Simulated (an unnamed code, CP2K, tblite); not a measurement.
# CP2K runs on random packing of 36SiO2-27SiC-38C (mol %) (89 atoms), part 3 of 3

Aim: run random packing of 36SiO2-27SiC-38C (mol %) (89 atoms) in CP2K and see how near its forces come to a plane-wave reference.

Program: CP2K 2026.2; the method stands at each step. Banners, paths, timers and routine set-up lines are dropped from the logs unmarked, and long logs keep their key lines alone; longer cuts are marked.

So far. Step 5 (PBE, DZVP-MOLOPT-SR, 840/50 Ry, diagonalisation): Against the first run (8.3 %), the force difference from the reference is 8.1 %: the change moves forces by 29 meV/Å r.m.s., so most of the difference comes from elsewhere.

### Step 7. GFN1-xTB, diagonalisation

Method: GFN1-xTB tight binding (the program's own implementation), diagonalisation.

Contents of input.inp:

```
&GLOBAL
  PROJECT cell
  RUN_TYPE ENERGY_FORCE
  PRINT_LEVEL LOW
&END GLOBAL
&FORCE_EVAL
  METHOD QS
  STRESS_TENSOR ANALYTICAL
  &DFT
    &QS
      METHOD XTB
      &XTB
        GFN_TYPE 1
        DO_EWALD T
        CHECK_ATOMIC_CHARGES F
      &END XTB
    &END QS
    &SCF
      SCF_GUESS ATOMIC
      EPS_SCF 1.0E-06
      MAX_SCF 200
      ADDED_MOS 66
      &DIAGONALIZATION
        ALGORITHM STANDARD
      &END DIAGONALIZATION
      &SMEAR ON
        METHOD FERMI_DIRAC
        ELECTRONIC_TEMPERATURE [K] 580
      &END SMEAR
      &MIXING
        METHOD BROYDEN_MIXING
        ALPHA 0.15
        NBROYDEN 8
      &END MIXING
      &PRINT
        &RESTART OFF
        &END RESTART
      &END PRINT
    &END SCF
    &PRINT
      &MULLIKEN ON
      &END MULLIKEN
    &END PRINT
  &END DFT
  &SUBSYS
    &CELL
      A 10.09990 0.00000 0.00000
      B 0.00000 10.09990 0.00000
      C 0.00000 0.00000 10.09990
    &END CELL
    &COORD
[... 89 atom lines left out: the same atoms as in the first run ...]
    &END COORD
  &END SUBSYS
  &PRINT
    &FORCES ON
    &END FORCES
    &STRESS_TENSOR ON
    &END STRESS_TENSOR
  &END PRINT
&END FORCE_EVAL
```

Launch:

```bash
$ OMP_NUM_THREADS=1 cp2k.psmp -i input.inp > output.txt
```

Numbers of over 12 decimals in the logs are rounded to 6 here.

The program printed:

```text
CP2K| version string:                                       CP2K version 2026.2
 CP2K| Input file name                                                 input.inp
 GLOBAL| Basis set file name                                           BASIS_SET
 GLOBAL| Potential file name                                           POTENTIAL
[... lines left out ...]
                        Smear method:                                FERMI_DIRAC
[... lines left out ...]
 Number of electrons:                                                        420
[... lines left out ...]
  Step     Update method    Convergence         Total energy    Change
[... lines left out ...]
  Correction for halogen bonding:                               0.000000
  Electronic entropic energy:                                  -0.010192
  Fermi energy:                                                 0.189712
  Total energy:                                              -260.996884
  Total energy (extrapolated to T->0):                       -260.991788
 *   ___                                                                       *
 *  /   \                                                                      *
 * [ABORT]                                                                     *
 *  \___/     SCF run NOT converged. To continue the calculation regardless,   *
 *    |             please set the keyword IGNORE_CONVERGENCE_FAILURE.         *
 *  O/|                                                                        *
 * /| |                                                                        *
```

The run stopped without converging, so its numbers are no property of the system.

### Step 8. The ladder

Differences are against the plane-wave reference, forces as r.m.s. over components; share is that over the reference's r.m.s. force, slope the least-squares factor from reference forces to these. Total energies of different programs have different zeros and aren't compared.

```
                                                          run  Δ force, r.m.s. (meV/Å)  share (%)  slope  Δ pressure (GPa)  cores  CPU time  memory (GiB)
                                                    reference                        -          -      -                 -      4      79 s           1.2
         CP2K PBE, DZVP-MOLOPT-SR, 600/50 Ry, diagonalisation                      131       8.31  1.008             0.156      4         -             -
        CP2K BLYP, DZVP-MOLOPT-SR, 600/50 Ry, diagonalisation                      197       12.5  1.020              5.90      4         -             -
CP2K PBE, DZVP-MOLOPT-SR, 420/50 Ry, diagonalisation (coarse)                      143       9.01  1.014             0.175      2         -             -
         CP2K PBE, DZVP-MOLOPT-SR, 840/50 Ry, diagonalisation                      128       8.07  1.007             0.153      4         -             -
 CP2K PBE, SZV-MOLOPT-SR, 600/50 Ry, diagonalisation (coarse)                     1767        112  0.908              24.0      1         -             -
```

Rows marked coarse were listed beforehand as settings not expected to be converged; some can still land near the reference.

CPU time is summed over cores on a shared host, where runs went side by side, so it is rough. Memory under MPI is the largest rank's times the ranks.

Mean charges by element (e), by run and scheme:

```
                                                  run     scheme     Si      O      C
                                            reference     Löwdin  +0.77  -0.43  -0.11
 CP2K PBE, DZVP-MOLOPT-SR, 600/50 Ry, diagonalisation   Mulliken  +0.25  -0.30  +0.09
 CP2K PBE, DZVP-MOLOPT-SR, 600/50 Ry, diagonalisation  Hirshfeld  +0.21  -0.18  -0.01
CP2K BLYP, DZVP-MOLOPT-SR, 600/50 Ry, diagonalisation   Mulliken  +0.30  -0.34  +0.08
CP2K BLYP, DZVP-MOLOPT-SR, 600/50 Ry, diagonalisation  Hirshfeld  +0.23  -0.19  -0.01
 CP2K PBE, DZVP-MOLOPT-SR, 420/50 Ry, diagonalisation   Mulliken  +0.25  -0.30  +0.09
 CP2K PBE, DZVP-MOLOPT-SR, 420/50 Ry, diagonalisation  Hirshfeld  +0.21  -0.18  -0.01
 CP2K PBE, DZVP-MOLOPT-SR, 840/50 Ry, diagonalisation   Mulliken  +0.25  -0.30  +0.09
 CP2K PBE, DZVP-MOLOPT-SR, 840/50 Ry, diagonalisation  Hirshfeld  +0.21  -0.18  -0.01
```

The reference's Löwdin charges lack the electrons that the projection spills, 0.049 e an atom on average.

Within one program, basis, potentials and functional, energies share a zero. Each run against its twin at the usual cutoff or grid and solver:

```
                                                 run                                        twin  Δ energy (meV/atom)  Δ force, r.m.s. (meV/Å)
CP2K PBE, DZVP-MOLOPT-SR, 420/50 Ry, diagonalisation  DZVP-MOLOPT-SR, 600/50 Ry, diagonalisation               -0.406                     69.0
CP2K PBE, DZVP-MOLOPT-SR, 840/50 Ry, diagonalisation  DZVP-MOLOPT-SR, 600/50 Ry, diagonalisation               0.0774                     29.5
```

### Step 9. What came out

```yaml
nearest_in_forces: CP2K PBE, DZVP-MOLOPT-SR, 840/50 Ry, diagonalisation, 8.1 %
```

The PBE runs in local orbitals, coarse settings apart, differ by 8.1 % (CP2K PBE, DZVP-MOLOPT-SR, 840/50 Ry, diagonalisation) to 8.3 % (CP2K PBE, DZVP-MOLOPT-SR, 600/50 Ry, diagonalisation); basis, grid and potentials can all enter. Rows with another functional or a dispersion term differ by 12 % (CP2K BLYP, DZVP-MOLOPT-SR, 600/50 Ry, diagonalisation), which mixes the change of model with differences of basis and potentials. Runs with settings chosen to be coarse differ by 9.0 % (CP2K PBE, DZVP-MOLOPT-SR, 420/50 Ry, diagonalisation) to 112 % (CP2K PBE, SZV-MOLOPT-SR, 600/50 Ry, diagonalisation), their programs' other errors included. In pressure, CP2K PBE, SZV-MOLOPT-SR, 600/50 Ry, diagonalisation misses by +24.0 GPa, at the same functional. Charges hang on scheme and program or settings: among these rows the mean for Si runs from +0.21 to +0.77 e. The reference's pressure of -3.8 GPa belongs to a cell and atoms that aren't relaxed at this level. The electronic-structure runs sample only Γ, in a cell whose shortest periodic width is 10 Å, which is coarse for a cell with partly filled levels.

[Also dropped from logs without a mark: logging warnings of Python, and SIESTA's first energy breakdown and zero terms.]

[Logs are printed without paths, hosts, clocks, repeated set-up lines and the standing remarks that a program may print on its own settings, such as how far it seeks lower states.]

[Hosts, paths, dates, database ids (printed as entryN), source tags and the programs' standing remarks are cut or masked in the printed files.]
